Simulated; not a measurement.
## How well the gap of Cs2CdPbCl6 (ordered model alloy, started on the CsPbCl3 lattice) (P4/mmm) can be computed

The study climbs from cheap functionals to G0W0 on Cs2CdPbCl6 (ordered model alloy, started on the CsPbCl3 lattice) (P4/mmm) and then asks what each convergence step is worth.

Program: an electronic-structure code. Level of theory: density functionals, hybrids, G0W0, plane waves, PAW. Results are calculated unless marked as measured.

## 1. The starting structure

Symmetry: P4/mmm, No. 123, tetragonal system. Conventional cell: a = 7.922 Å, b = 7.922 Å, c = 5.602 Å, α = 90.00°, β = 90.00°, γ = 90.00°. Cs has 12 Cl at 3.96 Å nearest. Cd has 6 Cl at 2.80 Å nearest. Nearest to Pb lie 6 Cl at 2.80 Å. Nearest to Cl lie 1 Pb at 2.80 Å and 1 Cd at 2.80 Å and 4 Cs at 3.96 Å. Nearest to Cl lie 2 Cd at 2.80 Å and 4 Cs at 3.96 Å. Nearest to Cl lie 2 Pb at 2.80 Å and 4 Cs at 3.96 Å. It derives from CsPbCl3. Farther neighbours and most contacts between anions are not listed.

The start is a generated structure, not a measured one. Spin-orbit coupling is left out unless a step names it.

## 2. Relaxing the structure

A relaxation at this level of theory: leftover forces would pass straight into the levels.

This step: DFT, LDA, plane waves, PAW; PAW set soft_1.

input.yaml

```yaml
crystal:
  lattice:
    - [-5.6016001259, 5.6016001259, 5.6016001259]
    - [5.6016001259, -5.6016001259, 5.6016001259]
    - [5.6016001259, 5.6016001259, -5.6016001259]
  atoms:
    - { symbol: Cs, position: [0.0, 0.0, 0.0] }
    - { symbol: Cs, position: [0.5, 0.5, 0.0] }
    - { symbol: Cs, position: [0.5, 0.0, 0.5] }
    - { symbol: Cs, position: [0.0, 0.5, 0.5] }
    - { symbol: Cd, position: [0.5, 0.5, 0.5] }
    - { symbol: Pb, position: [0.0, 0.0, 0.5] }
    - { symbol: Cd, position: [0.0, 0.5, 0.0] }
    - { symbol: Pb, position: [0.5, 0.0, 0.0] }
    - { symbol: Cl, position: [0.25, 0.25, 0.5] }
    - { symbol: Cl, position: [0.75, 0.75, 0.5] }
    - { symbol: Cl, position: [0.75, 0.25, 0.0] }
    - { symbol: Cl, position: [0.25, 0.75, 0.0] }
    - { symbol: Cl, position: [0.5, 0.25, 0.25] }
    - { symbol: Cl, position: [0.0, 0.75, 0.25] }
    - { symbol: Cl, position: [0.0, 0.25, 0.75] }
    - { symbol: Cl, position: [0.5, 0.75, 0.75] }
    - { symbol: Cl, position: [0.25, 0.5, 0.25] }
    - { symbol: Cl, position: [0.75, 0.0, 0.25] }
    - { symbol: Cl, position: [0.75, 0.5, 0.75] }
    - { symbol: Cl, position: [0.25, 0.0, 0.75] }
kpoints:
  mp_grid: { grid: [2, 2, 2] }
hamiltonian:
  xc: lda
  pseudopotentials: { kind: paw, paw: { folder: soft_1 }, xc_functional: pbe }
scf:
  occupations: { method: fermi_dirac, width: 0.02 }
relax:
  f_tol: 0.02
  max_steps: 100
  cell: {}
```

Launch:

```
> dft run input.yaml --threads 4 --pin off --max-ram 17510MiB --backend cpu --events-out ev --progress --plain --runs-dir out
```

Numbers of over 12 decimals in the logs are rounded to 6 here.

What it wrote:

```text
Engine: dft, aarch64-unknown-linux-gnu
Pseudopotentials: kind: paw
Pseudopotential: Cs, paw, valence charge 9, recommended cutoff 420 eV (normal), soft_1/Cs.paw
Pseudopotential: Cd, paw, valence charge 20, recommended cutoff 420 eV (normal), soft_1/Cd.paw
Pseudopotential: Pb, paw, valence charge 14, recommended cutoff 420 eV (normal), soft_1/Pb.paw
Pseudopotential: Cl, paw, valence charge 7, recommended cutoff 420 eV (normal), soft_1/Cl.paw
Functional definition: SPW92
  exchange = slater_x
  correlation = pw_c
Crystal: 20 atoms, lattice volume = 703.066 Å³
Basis set: ecut = 420 eV, 13811 PW (Γ)
Bands: 114, of which v1, the nominal top of the filled ones, is band 94 counted from 1 (93 counted from 0)
Symmetry: 32 space group operations
Space group: P4/mmm (ITA 123), of the structure as read, at distance tolerance 8.9e-5 Å
k-points: 4 of 8
Non-local potential: Cs, projectors of the file, l = 0: 3, l = 1: 2, l = 2: 2, l = 3: 2
Non-local potential: Cd, projectors of the file, l = 0: 3, l = 1: 2, l = 2: 2, l = 3: 1
Non-local potential: Pb, projectors of the file, l = 0: 2, l = 1: 2, l = 2: 2, l = 3: 1
Non-local potential: Cl, projectors of the file, l = 0: 2, l = 1: 2, l = 2: 1
PAW form: soft (Blöchl's): semilocal exchange-correlation on the pseudo side does not see the compensation charge
PAW frozen core: Cs, regenerated for the run's functional, and the local potential with it (the file was generated under x = pbe(κ = 0.804, μ = 0.219515), c = pbe(β = 0.066725))
PAW frozen core: Cd, regenerated for the run's functional, and the local potential with it (the file was generated under x = pbe(κ = 0.804, μ = 0.219515), c = pbe(β = 0.066725))
PAW frozen core: Pb, regenerated for the run's functional, and the local potential with it (the file was generated under x = pbe(κ = 0.804, μ = 0.219515), c = pbe(β = 0.066725))
PAW frozen core: Cl, regenerated for the run's functional, and the local potential with it (the file was generated under x = pbe(κ = 0.804, μ = 0.219515), c = pbe(β = 0.066725))
PAW one-centre angular grid: Cs, 194 points (default); XC on 64 Gauss nodes
PAW one-centre angular grid: Cd, 590 points (default); XC on 64 Gauss nodes
PAW one-centre angular grid: Pb, 590 points (default); XC on 64 Gauss nodes
PAW one-centre angular grid: Cl, 110 points (default); XC on 64 Gauss nodes
Initial density: superposition of atomic densities (chi_scale 0.1, normalization cell, long waves kept (reshape's long-wave potential 0.09 eV rms))
Initial wavefunctions: pseudopotential atomic-orbital guess
Functional: x = slater, c = lda
SCF iter   1: F=—  HF=-74030.641955 eV  |F-HF|=—  |Δ(HF+E_count)|=         —  Δρ=4.40e-2  dr2=3.00e1  ethr=3.10e-3  ⟨swp⟩=8.5  Hψ=2127  notcnv=0  defer=23
[...]
E_local      = -16736.709143  (includes V_loc(G=0)·N_el)
  E_nonlocal   = 1372.646855
  E_hartree    = 7081.630723
  E_xc         = -2713.399428
  E_vxc        = -2620.690059  (∫ρ·V_xc dr)
  E_paw        = -55187.953113  (= ΣΔE_a)
  E_vpaw       = -1740.226501  (= ΣTr[D̂ρ^β])
  E_aug_tail   = 0.001958  (compensation charges beyond the density's cutoff)
  E_ewald      = -11723.826874
  E_core_change = 4.746032  (= ΣΔE_core)
  E_smearing   = -0.000000  (= −TS)
  E_closure    = -0.000000  (closes the sum)
  Σ components = -74022.522972   (vs F -74022.522972, Δ=0.00e0)
--- Forces (eV/Å), atoms counted from 1 ---
  atom   1  Cs     0.00000000     0.00000000     0.00000000
  atom   2  Cs     0.00000000     0.00000000     0.00000000
  atom   3  Cs     0.00000000     0.00000000     0.00000000
  atom   4  Cs     0.00000000     0.00000000     0.00000000
  atom   5  Cd    -0.00000000     0.00000000    -0.00000000
  atom   6  Pb     0.00000000     0.00000000    -0.00000000
  atom   7  Cd    -0.00000000     0.00000000     0.00000000
  atom   8  Pb     0.00000000     0.00000000     0.00000000
[...]
atom  17  Cl    -0.00000000    -0.00000000    -0.00000000
  atom  18  Cl    -0.00000000    -0.00000000    -0.00000000
  atom  19  Cl    -0.00000000    -0.00000000    -0.00000000
  atom  20  Cl    -0.00000000    -0.00000000    -0.00000000
  max |Σ_I F_I| component: 6.94e-18 eV/Å
--- Stress (GPa, compression-positive) ---
       -0.004925       0.000000      -0.000000
        0.000000      -0.043041      -0.000000
        0.000000      -0.000000      -0.004925
  P = ⅓ Tr σ = -0.0176 GPa (-0.176 kbar)
--- Relaxed structure (5 steps of the walk, 5 accepted, 1 SCFs on fresh bases) ---
  F+E_penalty+E_count = -74022.52297192 eV   max|allowed force component| = 1.381e-2 eV/Å   (the final SCF, on the basis selected at the relaxed cell)
  cell:  # Å, volume = 602.3153 Å³
    - [-5.283728, 5.393653, 5.283728]
    - [5.283728, -5.393653, 5.283728]
    - [5.283728, 5.393653, -5.283728]
  atoms:
    - { symbol: Cs, position: [-8.361456155146116e-19, -1.378091847792601e-18, -5.419462322779893e-19] }
    - { symbol: Cs, position: [0.5, 0.5, -5.419462322779893e-19] }
    - { symbol: Cs, position: [0.500000, -1.378091847792601e-18, 0.500000] }
    - { symbol: Cs, position: [-8.361456155146112e-19, 0.5, 0.5] }
    - { symbol: Cd, position: [0.5, 0.5, 0.5] }
    - { symbol: Pb, position: [-2.7755575615628914e-17, 0.0, 0.5] }
    - { symbol: Cd, position: [2.7755575615628914e-17, 0.5, 2.7755575615628914e-17] }
    - { symbol: Pb, position: [0.5, 0.0, -2.7755575615628914e-17] }
    - { symbol: Cl, position: [0.261458, 0.261458, 0.5] }
    - { symbol: Cl, position: [0.738542, 0.738542, 0.5] }
    - { symbol: Cl, position: [0.761458, 0.261458, -5.551115123125783e-17] }
    - { symbol: Cl, position: [0.238542, 0.738542, 5.551115123125783e-17] }
    - { symbol: Cl, position: [0.5, 0.261458, 0.261458] }
    - { symbol: Cl, position: [5.551115123125783e-17, 0.738542, 0.238542] }
    - { symbol: Cl, position: [-5.551115123125783e-17, 0.261458, 0.761458] }
    - { symbol: Cl, position: [0.5, 0.738542, 0.738542] }
    - { symbol: Cl, position: [0.250000, 0.5, 0.25] }
    - { symbol: Cl, position: [0.75, 0.0, 0.250000] }
    - { symbol: Cl, position: [0.75, 0.5, 0.75] }
    - { symbol: Cl, position: [0.250000, 0.0, 0.75] }
[key lines of the parts left out:]
SCF converged after 6 iterations
Free energy (F): -74022.522972 eV
Fermi energy:    5.572702 eV
```

Run time: 31 s. Hardware: 4 threads of Arm Neoverse V1, shared host; peak memory 1.7 GiB; 1.9 min of CPU time.

Step by step:

```tsv
step	energy less that of the first step (eV)	largest force component (eV/Å)	pressure (GPa)	volume (Å³)
1	0.0000	0.7960	-3.58	703.07
2	-1.6543	0.2098	-1.68	634.98
3	-1.7736	0.2031	1.42	581.18
4	-1.8730	0.0474	-0.15	604.36
5	-1.8754	0.0138	-0.01	602.32
6*	-1.8707	0.0138	-0.02	602.32
```

Relaxation steps marked * repeat the geometry before them on a plane-wave basis chosen anew for their cell, so energy and pressure can jump there.

The run keeps the 32 symmetry operations that it works with, so distortions that break them were not tested.

```tsv
cell as run	before	after	change
a (Å)	9.702	9.216	-5.0 %
b (Å)	9.702	9.216	-5.0 %
c (Å)	9.702	9.216	-5.0 %
α (°)	109.47	110.03	+0.5 %
β (°)	109.47	108.36	-1.0 %
γ (°)	109.47	110.03	+0.5 %
volume (Å³/atom)	35.15	30.12	-14.3 %
```

The atoms that moved most (Å, as changes of fractional coordinates times the final cell):

```tsv
atom	dx	dy	dz	length
Cl13	0.121	0.000	0.000	0.121
Cl11	0.000	0.000	0.121	0.121
Cl9	0.000	0.000	0.121	0.121
Cl15	0.121	0.000	0.000	0.121
Cl12	0.000	0.000	-0.121	0.121
Cl14	-0.121	0.000	0.000	0.121
Cl16	-0.121	0.000	0.000	0.121
Cl10	0.000	0.000	-0.121	0.121
```

Final coordinates:

```cif
data_structure
_symmetry_space_group_name_H-M 'P 1'
_symmetry_Int_Tables_number 1
_cell_length_a 9.2156
_cell_length_b 9.2156
_cell_length_c 9.2156
_cell_angle_alpha 110.032
_cell_angle_beta 108.355
_cell_angle_gamma 110.032
_cell_volume 602.32
loop_
_atom_site_label
_atom_site_type_symbol
_atom_site_fract_x
_atom_site_fract_y
_atom_site_fract_z
_atom_site_occupancy
Cs1 Cs 0.00000 0.00000 0.00000 1
Cs2 Cs 0.50000 0.50000 0.00000 1
Cs3 Cs 0.50000 0.00000 0.50000 1
Cs4 Cs 0.00000 0.50000 0.50000 1
Cd5 Cd 0.50000 0.50000 0.50000 1
Pb6 Pb 0.00000 0.00000 0.50000 1
Cd7 Cd 0.00000 0.50000 0.00000 1
Pb8 Pb 0.50000 0.00000 0.00000 1
Cl9 Cl 0.26146 0.26146 0.50000 1
Cl10 Cl 0.73854 0.73854 0.50000 1
Cl11 Cl 0.76146 0.26146 0.00000 1
Cl12 Cl 0.23854 0.73854 0.00000 1
Cl13 Cl 0.50000 0.26146 0.26146 1
Cl14 Cl 0.00000 0.73854 0.23854 1
Cl15 Cl 0.00000 0.26146 0.76146 1
Cl16 Cl 0.50000 0.73854 0.73854 1
Cl17 Cl 0.25000 0.50000 0.25000 1
Cl18 Cl 0.75000 0.00000 0.25000 1
Cl19 Cl 0.75000 0.50000 0.75000 1
Cl20 Cl 0.25000 0.00000 0.75000 1
```

[end of part 1 of 3]

[Paths, hosts, dates, memory and timing lines, banners, echoed tables and standing remarks are left out of the program output.]

[Logs are printed without paths, hosts, clocks, repeated set-up lines and the standing remarks that a program may print on its own settings, such as how far it seeks lower states.]

[Runs of the session that timed out or met a known fault of the program may be left out.]

[Cells called generated may have been cut or substituted from an entry of the Crystallography Open Database or the Materials Project.]

[Hosts, paths, dates, database ids (printed as entryN), source tags and the programs' standing remarks are cut or masked in the printed files.]
